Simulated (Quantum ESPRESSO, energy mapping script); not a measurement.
# MnH2O2 monolayer: J from the energies of magnetic orders (strain in the xy plane -3 %)

How strongly do the moments of MnH2O2 monolayer couple under PBE+U (4.6 eV), QE, GBRV? The plan is to run several orders and fit a Heisenberg model.

Program: Quantum ESPRESSO 7.5. Level of theory: PBE with U = 4.6 eV on Mn d, ortho-atomic projectors; plane waves, U on orthogonalised atomic orbitals unless named otherwise, collinear spin, no spin–orbit coupling. Results are calculated unless marked as measured.

## 1. Starting point

The cell holds 5 atoms: 1 Mn, 2 O and 2 H. Cell: a = 3.153 Å, b = 3.153 Å, c = 18.996 Å, α = 90.0°, β = 90.0°, γ = 120.0°. It derives from MnH2O2. one layer cut from the bulk crystal, unrelaxed, 15 A of vacuum. Vacuum lies along c.

This cell differs from the given one by: strain in the xy plane -3 %. Atoms follow the cell and are not relaxed.

A Hubbard U penalises fractional filling of the shell. It raises the cost of virtual hops to the neighbours, so couplings that rest on such hops usually weaken. These runs use Quantum ESPRESSO.

## 2. Run 1 (parallel; cell A, 10 atoms)

The parallel order is the zero of energy for this cell and mesh.

The potential files are GBRV's for PBE; pw.x takes the functional from them.

Input file pw.in:

```
&control
  calculation = 'scf'
  prefix = 'pw'
  outdir = './tmp/'
  pseudo_dir = './pseudo/'
  verbosity = 'low'
/
&system
  ibrav = 0
  nat = 10
  ntyp = 3
  ecutwfc = 45
  ecutrho = 360
  nbnd = 46
  occupations = 'smearing'
  smearing = 'fd'
  degauss = 0.00367493
  nspin = 2
  starting_magnetization(1) = 0.3000
/
&electrons
  conv_thr = 2.5e-08
  electron_maxstep = 120
  mixing_beta = 0.3
  mixing_mode = 'plain'
/
ATOMIC_SPECIES
  Mn 54.9380 Mn.upf
  O 15.9990 O.upf
  H 1.0080 H.upf
CELL_PARAMETERS angstrom
  3.15250025 0.00000000 0.00000000
  -3.15250024 5.46029060 0.00000000
  0.00000000 0.00000000 18.99616000
ATOMIC_POSITIONS crystal
  Mn 0.00000000 0.00000000 0.50000000
  Mn 0.00000000 0.50000000 0.50000000
  O 0.66666667 0.16666667 0.55329900
  O 0.66666667 0.66666667 0.55329900
  O 0.33333333 0.33333333 0.44670100
  O 0.33333333 0.83333333 0.44670100
  H 0.33333333 0.33333333 0.39481700
  H 0.33333333 0.83333333 0.39481700
  H 0.66666667 0.16666667 0.60518300
  H 0.66666667 0.66666667 0.60518300
K_POINTS automatic
  8 4 1 0 0 0
HUBBARD {ortho-atomic}
U Mn-3d 4.6
```

Run with:

```sh
$ OMP_NUM_THREADS=1 mpirun -n 4 pw.x -nk 4 -in pw.in > pw.out
```

The log of the run:

```text
Program PWSCF v.7.5 starts
[...]
unit-cell volume          =    2206.6492 (a.u.)^3
     number of atoms/cell      =           10
[...]
number of electrons       =        58.00
     number of Kohn-Sham states=           46
     kinetic-energy cutoff     =      45.0000  Ry
     charge density cutoff     =     360.0000  Ry
     scf convergence threshold =      2.5E-08
[...]
Exchange-correlation=  SLA  PW   PBX  PBC
[...]
Hubbard projectors: ortho-atomic
     Hubbard parameters of DFT+U (Dudarev formulation) in eV:
[...]
atomic species   magnetization
[...]
4 Sym. Ops., with inversion, found
[...]
number of k points=    13  Fermi-Dirac smearing, width (Ry)=  0.0037
[...]
Number of occupied Hubbard levels =   10.0000
     Atomic wfc used for Hubbard projectors are orthogonalized
[...]
iteration #  1     ecut=    45.00 Ry     beta= 0.30
[...]
Number of occupied Hubbard levels =   10.2573
[...]
total energy              =    -556.08709230 Ry
     estimated scf accuracy    <       1.61130979 Ry
     total magnetization       =    10.00 Bohr mag/cell
     absolute magnetization    =    10.00 Bohr mag/cell
     iteration #  2     ecut=    45.00 Ry     beta= 0.30
[...]
total energy              =    -556.31234066 Ry
     estimated scf accuracy    <       0.11546305 Ry
     total magnetization       =    10.00 Bohr mag/cell
     absolute magnetization    =    10.00 Bohr mag/cell
     iteration #  3     ecut=    45.00 Ry     beta= 0.30
[...]
total energy              =    -556.32223237 Ry
     estimated scf accuracy    <       0.04267659 Ry
     total magnetization       =    10.00 Bohr mag/cell
     absolute magnetization    =    10.00 Bohr mag/cell
     iteration #  4     ecut=    45.00 Ry     beta= 0.30
[...]
total energy              =    -556.32458556 Ry
     estimated scf accuracy    <       0.00170826 Ry
     total magnetization       =    10.00 Bohr mag/cell
     absolute magnetization    =    10.00 Bohr mag/cell
     iteration #  5     ecut=    45.00 Ry     beta= 0.30
[...]
total energy              =    -556.32499800 Ry
     estimated scf accuracy    <       0.00013959 Ry
     total magnetization       =    10.00 Bohr mag/cell
     absolute magnetization    =    10.00 Bohr mag/cell
     iteration #  6     ecut=    45.00 Ry     beta= 0.30
[...]
total energy              =    -556.32503292 Ry
     estimated scf accuracy    <       0.00007137 Ry
     total magnetization       =    10.00 Bohr mag/cell
     absolute magnetization    =    10.00 Bohr mag/cell
     iteration #  7     ecut=    45.00 Ry     beta= 0.30
[...]
total energy              =    -556.32505328 Ry
     estimated scf accuracy    <       0.00001040 Ry
     total magnetization       =    10.00 Bohr mag/cell
     absolute magnetization    =    10.00 Bohr mag/cell
     iteration #  8     ecut=    45.00 Ry     beta= 0.30
[...]
total energy              =    -556.32505706 Ry
     estimated scf accuracy    <       0.00000417 Ry
     total magnetization       =    10.00 Bohr mag/cell
     absolute magnetization    =    10.00 Bohr mag/cell
     iteration #  9     ecut=    45.00 Ry     beta= 0.30
[...]
total energy              =    -556.32505844 Ry
     estimated scf accuracy    <       0.00000056 Ry
     total magnetization       =    10.00 Bohr mag/cell
     absolute magnetization    =    10.00 Bohr mag/cell
     iteration # 10     ecut=    45.00 Ry     beta= 0.30
[...]
total energy              =    -556.32505871 Ry
     estimated scf accuracy    <       0.00000014 Ry
     total magnetization       =    10.00 Bohr mag/cell
     absolute magnetization    =    10.00 Bohr mag/cell
     iteration # 11     ecut=    45.00 Ry     beta= 0.30
[...]
Magnetic moment per site  (integrated on atomic sphere of radius R)
     atom   1 (R=0.273)  charge= 12.3442  magn=  4.1509
     atom   2 (R=0.273)  charge= 12.3442  magn=  4.1509
     atom   3 (R=0.129)  charge=  2.0188  magn=  0.0346
     atom   4 (R=0.129)  charge=  2.0188  magn=  0.0346
     atom   5 (R=0.129)  charge=  2.0188  magn=  0.0346
     atom   6 (R=0.129)  charge=  2.0188  magn=  0.0346
     atom   7 (R=0.129)  charge=  0.4049  magn=  0.0057
     atom   8 (R=0.129)  charge=  0.4049  magn=  0.0057
     atom   9 (R=0.129)  charge=  0.4049  magn=  0.0057
     atom  10 (R=0.129)  charge=  0.4049  magn=  0.0057
     End of self-consistent calculation
     =================== HUBBARD OCCUPATIONS ===================
     ------------------------ ATOM    1 ------------------------
     Tr[ns(  1)] (up, down, total) =   4.96204  0.26179  5.22382
     Atomic magnetic moment for atom   1 =   4.70025
     SPIN  1
     eigenvalues:
       0.986  0.986  0.995  0.997  0.997
     eigenvectors (columns):
      -0.000  0.000 -1.000 -0.000  0.000
      -0.134 -0.565  0.000 -0.740  0.340
      -0.565  0.134 -0.000 -0.340 -0.740
       0.792 -0.188 -0.000 -0.242 -0.528
       0.188  0.792  0.000 -0.528  0.242
     occupation matrix ns (before diag.):
       0.995  0.000 -0.000  0.000  0.000
       0.000  0.993  0.000 -0.000  0.005
      -0.000  0.000  0.993  0.005  0.000
       0.000 -0.000  0.005  0.990 -0.000
[...]
SPIN  2
     eigenvalues:
[...]
eigenvectors (columns):
[...]
occupation matrix ns (before diag.):
[...]
------------------------ ATOM    2 ------------------------
     Tr[ns(  2)] (up, down, total) =   4.96204  0.26179  5.22382
     Atomic magnetic moment for atom   2 =   4.70025
     SPIN  1
     eigenvalues:
[...]
eigenvectors (columns):
[...]
occupation matrix ns (before diag.):
[...]
SPIN  2
     eigenvalues:
[...]
eigenvectors (columns):
[...]
occupation matrix ns (before diag.):
       0.013  0.000  0.000  0.000  0.000
       0.000  0.071 -0.000 -0.000 -0.037
       0.000 -0.000  0.071 -0.037  0.000
       0.000 -0.000 -0.037  0.053 -0.000
       0.000 -0.037  0.000 -0.000  0.053
     Number of occupied Hubbard levels =   10.4476
 ------ SPIN UP ------------
          k = 0.0000 0.0000 0.0000 ( 11259 PWs)   bands (ev):
   -80.0226 -80.0184 -48.8157 -48.8153 -48.8066 -48.7742 -48.7614 -48.7614
   -20.3124 -19.7110 -19.6064 -19.5859  -9.2314  -8.2271  -7.7058  -6.5524
    -6.1638  -5.9926  -5.9926  -5.4774  -4.3602  -3.5772  -3.4800  -3.3633
    -3.3633  -2.9743  -2.8827  -2.5071  -2.5071  -2.5015  -0.9038   0.3657
     0.5195   0.5195   0.9256   1.3762   2.1744   3.1265   3.7560   4.9968
     5.3706   5.4548   6.0145   6.2107   6.2240   6.9134
          k = 0.0000 0.1443 0.0000 ( 11274 PWs)   bands (ev):
   -80.0218 -80.0188 -48.8141 -48.8091 -48.8066 -48.7723 -48.7695 -48.7633
   -20.2257 -19.7929 -19.6125 -19.5899  -9.0797  -8.3185  -7.7656  -7.0949
    -5.8791  -5.8371  -5.4855  -5.3506  -4.3765  -3.8867  -3.8806  -3.6593
    -3.4029  -3.1071  -2.5084  -2.4254  -2.4201  -2.2782  -0.9314   0.0387
     0.3287   0.4312   1.3361   1.7330   2.5095   3.4529   3.6982   3.9480
     4.1379   5.0212   5.7597   5.7899   6.4042   6.6209
          k = 0.0000-0.2887 0.0000 ( 11294 PWs)   bands (ev):
[...]
4.3496   4.3496   5.1648   5.1648   6.7064   6.7064
          k = 0.1250 0.0722 0.0000 ( 11265 PWs)   bands (ev):
[...]
4.9726   5.7597   6.2214   6.4042   6.8763   7.0154
          k = 0.1250 0.2165 0.0000 ( 11267 PWs)   bands (ev):
[...]
4.4127   4.8420   5.2246   6.1027   6.4139   7.1326
          k = 0.2500 0.1443 0.0000 ( 11255 PWs)   bands (ev):
[...]
5.1648   5.9516   6.6741   6.7064   7.4506   7.4946
          k = 0.2500 0.2887 0.0000 ( 11236 PWs)   bands (ev):
[...]
5.2246   5.2246   6.1027   6.1027   7.5779   7.5779
          k = 0.2500-0.0000 0.0000 ( 11235 PWs)   bands (ev):
[...]
6.0519   6.4139   7.0540   7.0995   7.1326   8.2612
          k = 0.3750 0.2165 0.0000 ( 11221 PWs)   bands (ev):
[...]
6.2214   6.6209   6.8763   7.0154   7.3621   7.9865
          k = 0.3750-0.0722 0.0000 ( 11204 PWs)   bands (ev):
[...]
6.1027   7.0540   7.0994   7.5779   8.0870   8.1698
          k =-0.5000-0.2887 0.0000 ( 11276 PWs)   bands (ev):
[...]
k =-0.5000-0.1443 0.0000 ( 11212 PWs)   bands (ev):
[...]
k =-0.5000-0.5774 0.0000 ( 11216 PWs)   bands (ev):
[...]
------ SPIN DOWN ----------
          k = 0.0000 0.0000 0.0000 ( 11259 PWs)   bands (ev):
[...]
k = 0.0000 0.1443 0.0000 ( 11274 PWs)   bands (ev):
[...]
k = 0.0000-0.2887 0.0000 ( 11294 PWs)   bands (ev):
[...]
k = 0.1250 0.0722 0.0000 ( 11265 PWs)   bands (ev):
[...]
k = 0.1250 0.2165 0.0000 ( 11267 PWs)   bands (ev):
[...]
k = 0.2500 0.1443 0.0000 ( 11255 PWs)   bands (ev):
[...]
k = 0.2500 0.2887 0.0000 ( 11236 PWs)   bands (ev):
[...]
k = 0.2500-0.0000 0.0000 ( 11235 PWs)   bands (ev):
[...]
k = 0.3750 0.2165 0.0000 ( 11221 PWs)   bands (ev):
[...]
6.8910   7.0682   7.2196   7.3089   7.6005   8.3143
          k = 0.3750-0.0722 0.0000 ( 11204 PWs)   bands (ev):
[...]
6.9065   7.3464   7.4546   7.9508   8.1830   8.2631
          k =-0.5000-0.2887 0.0000 ( 11276 PWs)   bands (ev):
[...]
6.9431   6.9431   7.2441   7.2441   7.3712   7.3713
          k =-0.5000-0.1443 0.0000 ( 11212 PWs)   bands (ev):
[...]
7.2196   7.2196   7.3089   7.3089   7.6005   7.6005
          k =-0.5000-0.5774 0.0000 ( 11216 PWs)   bands (ev):
   -74.7725 -74.7725 -43.6910 -43.6910 -43.6893 -43.6893 -43.6602 -43.6602
   -19.5002 -19.5002 -19.3474 -19.3474  -7.6107  -7.6107  -7.1005  -7.1004
    -4.6122  -4.6122  -4.0752  -4.0752  -3.8716  -3.8716  -3.2376  -3.2376
     4.5389   4.5389   4.6173   4.6173   5.2870   5.2870   5.5738   5.5738
     5.9318   5.9318   6.2052   6.2053   6.5888   6.5888   6.7696   6.7696
     7.0571   7.0571   7.8303   7.8303   8.7447   8.7447
     the Fermi energy is     0.7536 ev
!    total energy              =    -556.32505894 Ry
     estimated scf accuracy    <       0.00000001 Ry
     smearing contrib. (-TS)   =      -0.00004008 Ry
     internal energy E=F+TS    =    -556.32501886 Ry
     The total energy is F=E-TS. E is the sum of the following terms:
     one-electron contribution =   -3139.14426259 Ry
     hartree contribution      =    1579.19891016 Ry
     xc contribution           =     -86.16961954 Ry
     ewald contribution        =    1089.69597829 Ry
     Hubbard energy            =       0.09397483 Ry
     total magnetization       =    10.00 Bohr mag/cell
     absolute magnetization    =    10.00 Bohr mag/cell
     convergence has been achieved in  11 iterations
=------------------------------------------------------------------------------=
   JOB DONE.
=------------------------------------------------------------------------------=
```

It took 2 min on 4 MPI ranks of Arm Neoverse V1, shared host; peak memory 1.9 GiB; 7.9 min of CPU time.

Spin moment in the sphere by atom:

| atom | spin moment in the sphere (μB) |
| --- | --- |
| Mn1 | 4.15 |
| Mn2 | 4.15 |
| O3 | 0.03 |
| O4 | 0.03 |
| O5 | 0.03 |
| O6 | 0.03 |
| H7 | 0.01 |
| H8 | 0.01 |
| H9 | 0.01 |
| H10 | 0.01 |

The run ends ferromagnetic.

## 3. Compensated +− start in cell A (10 atoms)

This order reverses 4 of the 6 neighbours at 3.15 Å and 4 of the 6 neighbours at 5.46 Å, counted for an average magnetic atom.

Changes to pw.in since step 2:

```diff
@@ -10,6 +10,6 @@
   nat = 10
-  ntyp = 3
+  ntyp = 4
   ecutwfc = 45
   ecutrho = 360
-  nbnd = 46
+  nbnd = 41
   occupations = 'smearing'
@@ -19,2 +19,3 @@
   starting_magnetization(1) = 0.3000
+  starting_magnetization(2) = -0.3000
 /
@@ -27,3 +28,4 @@
 ATOMIC_SPECIES
-  Mn 54.9380 Mn.upf
+  Mn1 54.9380 Mn.upf
+  Mn2 54.9380 Mn.upf
   O 15.9990 O.upf
@@ -35,4 +37,4 @@
 ATOMIC_POSITIONS crystal
-  Mn 0.00000000 0.00000000 0.50000000
-  Mn 0.00000000 0.50000000 0.50000000
+  Mn1 0.00000000 0.00000000 0.50000000
+  Mn2 0.00000000 0.50000000 0.50000000
   O 0.66666667 0.16666667 0.55329900
@@ -48,2 +50,3 @@
 HUBBARD {ortho-atomic}
-U Mn-3d 4.6
+U Mn1-3d 4.6
+U Mn2-3d 4.6
```

The log of the run:

```text
[banner, memory and clock lines left out]
Program PWSCF v.7.5 starts
[...]
unit-cell volume          =    2206.6492 (a.u.)^3
     number of atoms/cell      =           10
[...]
number of electrons       =        58.00
     number of Kohn-Sham states=           41
     kinetic-energy cutoff     =      45.0000  Ry
     charge density cutoff     =     360.0000  Ry
     scf convergence threshold =      2.5E-08
[...]
Exchange-correlation=  SLA  PW   PBX  PBC
[...]
Hubbard projectors: ortho-atomic
     Hubbard parameters of DFT+U (Dudarev formulation) in eV:
[...]
atomic species   magnetization
[...]
4 Sym. Ops., with inversion, found
[...]
number of k points=    13  Fermi-Dirac smearing, width (Ry)=  0.0037
[...]
Number of occupied Hubbard levels =   10.0000
     Atomic wfc used for Hubbard projectors are orthogonalized
[...]
iteration #  1     ecut=    45.00 Ry     beta= 0.30
[...]
Number of occupied Hubbard levels =   10.2622
[...]
total energy              =    -556.08617628 Ry
     estimated scf accuracy    <       1.61606087 Ry
     total magnetization       =     0.00 Bohr mag/cell
     absolute magnetization    =     9.69 Bohr mag/cell
     iteration #  2     ecut=    45.00 Ry     beta= 0.30
[...]
total energy              =    -556.31379698 Ry
     estimated scf accuracy    <       0.11709896 Ry
     total magnetization       =     0.00 Bohr mag/cell
     absolute magnetization    =     9.63 Bohr mag/cell
     iteration #  3     ecut=    45.00 Ry     beta= 0.30
[...]
total energy              =    -556.32379588 Ry
     estimated scf accuracy    <       0.04352407 Ry
     total magnetization       =    -0.00 Bohr mag/cell
     absolute magnetization    =     9.64 Bohr mag/cell
[...]
total energy              =    -556.32706648 Ry
[...]
iteration # 11     ecut=    45.00 Ry     beta= 0.30
[...]
total energy              =    -556.32706660 Ry
     estimated scf accuracy    <       0.00000005 Ry
     total magnetization       =     0.00 Bohr mag/cell
     absolute magnetization    =     9.67 Bohr mag/cell
     iteration # 12     ecut=    45.00 Ry     beta= 0.30
[...]
Magnetic moment per site  (integrated on atomic sphere of radius R)
     atom   1 (R=0.273)  charge= 12.3433  magn=  4.1432
     atom   2 (R=0.273)  charge= 12.3433  magn= -4.1432
[...]
SPIN  1
     eigenvalues:
[...]
eigenvectors (columns):
[...]
occupation matrix ns (before diag.):
[...]
SPIN  2
     eigenvalues:
[...]
eigenvectors (columns):
[...]
occupation matrix ns (before diag.):
[...]
-0.000 -0.000  0.005  0.990 -0.000
       0.000  0.004  0.000 -0.000  0.990
     Number of occupied Hubbard levels =   10.4517
 ------ SPIN UP ------------
          k = 0.0000 0.0000 0.0000 ( 11259 PWs)   bands (ev):
   -80.0142 -74.7784 -48.8048 -48.7838 -48.7601 -43.7037 -43.6650 -43.6393
   -20.2069 -19.5383 -19.5346 -19.4857  -8.9318  -7.8414  -7.5907  -6.4892
    -5.7088  -5.5961  -4.8037  -4.2166  -4.1092  -3.4430  -3.2618  -2.6375
[...]
6.2779
          k = 0.0000 0.1443 0.0000 ( 11274 PWs)   bands (ev):
[...]
5.8892
          k = 0.0000-0.2887 0.0000 ( 11294 PWs)   bands (ev):
[...]
5.6404
          k = 0.1250 0.0722 0.0000 ( 11265 PWs)   bands (ev):
[...]
k = 0.2500-0.0000 0.0000 ( 11235 PWs)   bands (ev):
[...]
k = 0.3750-0.0722 0.0000 ( 11204 PWs)   bands (ev):
[...]
k =-0.5000-0.2887 0.0000 ( 11276 PWs)   bands (ev):
[...]
k =-0.5000-0.1443 0.0000 ( 11212 PWs)   bands (ev):
[...]
k =-0.5000-0.5774 0.0000 ( 11216 PWs)   bands (ev):
[...]
------ SPIN DOWN ----------
[...]
k = 0.0000-0.2887 0.0000 ( 11294 PWs)   bands (ev):
[...]
k = 0.2500 0.2887 0.0000 ( 11236 PWs)   bands (ev):
[...]
k = 0.2500-0.0000 0.0000 ( 11235 PWs)   bands (ev):
[...]
k = 0.3750 0.2165 0.0000 ( 11221 PWs)   bands (ev):
[...]
k = 0.3750-0.0722 0.0000 ( 11204 PWs)   bands (ev):
[...]
k =-0.5000-0.2887 0.0000 ( 11276 PWs)   bands (ev):
[...]
k =-0.5000-0.1443 0.0000 ( 11212 PWs)   bands (ev):
[...]
6.9703
          k =-0.5000-0.5774 0.0000 ( 11216 PWs)   bands (ev):
[...]
-3.2063  -2.7241  -2.2707  -0.4815  -0.2737   4.4649   4.5168   4.7528
     4.7563   5.2722   5.5377   5.8950   5.9801   6.1988   6.5314   6.7432
     6.7477
     the Fermi energy is     0.7267 ev
!    total energy              =    -556.32706668 Ry
     estimated scf accuracy    <       0.00000002 Ry
     smearing contrib. (-TS)   =      -0.00000613 Ry
     internal energy E=F+TS    =    -556.32706055 Ry
     The total energy is F=E-TS. E is the sum of the following terms:
     one-electron contribution =   -3139.18807337 Ry
     hartree contribution      =    1579.23206047 Ry
     xc contribution           =     -86.16288406 Ry
     ewald contribution        =    1089.69597829 Ry
     Hubbard energy            =       0.09585812 Ry
     total magnetization       =     0.00 Bohr mag/cell
     absolute magnetization    =     9.67 Bohr mag/cell
     convergence has been achieved in  12 iterations
```

Wall time 2.1 min (4 MPI ranks); peak memory 1.9 GiB.

Spin moment in the sphere by atom:

| atom | spin moment in the sphere (μB) |
| --- | --- |
| Mn1 | 4.14 |
| Mn2 | -4.14 |
| O3 | 0.01 |
| O4 | -0.01 |
| O5 | -0.01 |
| O6 | 0.01 |
| H7 | 0.00 |
| H8 | 0.00 |
| H9 | 0.00 |
| H10 | 0.00 |

The run ends antiferromagnetic, 13.77 meV a magnetic atom below the parallel order of its cell.

## 4. Parallel start in cell B (15 atoms)

A new cell needs its own zero of energy.

Input file pw.in:

```
&control
  calculation = 'scf'
  prefix = 'pw'
  outdir = './tmp/'
  pseudo_dir = './pseudo/'
  verbosity = 'low'
/
&system
  ibrav = 0
  nat = 15
  ntyp = 3
  ecutwfc = 45
  ecutrho = 360
  nbnd = 67
  occupations = 'smearing'
  smearing = 'fd'
  degauss = 0.00367493
  nspin = 2
  starting_magnetization(1) = 0.3000
/
&electrons
  conv_thr = 3.7e-08
  electron_maxstep = 120
  mixing_beta = 0.3
  mixing_mode = 'plain'
/
ATOMIC_SPECIES
  Mn 54.9380 Mn.upf
  O 15.9990 O.upf
  H 1.0080 H.upf
CELL_PARAMETERS angstrom
  3.15250025 0.00000000 0.00000000
  -4.72875037 8.19043589 0.00000000
  0.00000000 0.00000000 18.99616000
ATOMIC_POSITIONS crystal
  Mn 0.00000000 0.00000000 0.50000000
  Mn 0.00000000 0.33333333 0.50000000
  Mn 0.00000000 0.66666667 0.50000000
  O 0.66666667 0.11111111 0.55329900
  O 0.66666667 0.44444444 0.55329900
  O 0.66666667 0.77777778 0.55329900
  O 0.33333333 0.22222222 0.44670100
  O 0.33333333 0.55555556 0.44670100
  O 0.33333333 0.88888889 0.44670100
  H 0.33333333 0.22222222 0.39481700
  H 0.33333333 0.55555556 0.39481700
  H 0.33333333 0.88888889 0.39481700
  H 0.66666667 0.11111111 0.60518300
  H 0.66666667 0.44444444 0.60518300
  H 0.66666667 0.77777778 0.60518300
K_POINTS automatic
  9 3 1 0 0 0
HUBBARD {ortho-atomic}
U Mn-3d 4.6
```

The log of the run:

```text
[banner, memory and clock lines left out]
Program PWSCF v.7.5 starts
[...]
unit-cell volume          =    3309.9739 (a.u.)^3
     number of atoms/cell      =           15
[...]
number of electrons       =        87.00
     number of Kohn-Sham states=           67
     kinetic-energy cutoff     =      45.0000  Ry
     charge density cutoff     =     360.0000  Ry
[...]
The total energy is F=E-TS. E is the sum of the following terms:
     one-electron contribution =   -4708.71194021 Ry
     hartree contribution      =    2368.79359459 Ry
     xc contribution           =    -129.25417033 Ry
     ewald contribution        =    1634.54396989 Ry
     Hubbard energy            =       0.14098623 Ry
     total magnetization       =    15.00 Bohr mag/cell
     absolute magnetization    =    15.00 Bohr mag/cell
     convergence has been achieved in  11 iterations
[key lines of the parts left out:]
!    total energy              =    -834.48761108 Ry
the Fermi energy is     0.7560 ev
```

Elapsed: 3.3 min, on 4 MPI ranks; peak memory 2.8 GiB.

The run ends ferromagnetic. For each magnetic atom its energy differs from the parallel run of the first cell by -0.12 meV, an error that one common reference would have brought in.

[end of part 1 of 2]

[Logs and program files are shortened in this print: banners, set-up blocks, solver, clock and traceback lines can be left out without a mark of their own.]

[Logs are printed without paths, hosts, clocks, repeated set-up lines and the standing remarks that a program may print on its own settings, such as how far it seeks lower states.]

[Hosts, paths, dates, database ids (printed as entryN), source tags and the programs' standing remarks are cut or masked in the printed files.]

[Where a cell is said to come from a database of computed structures, the database is the Materials Project.]
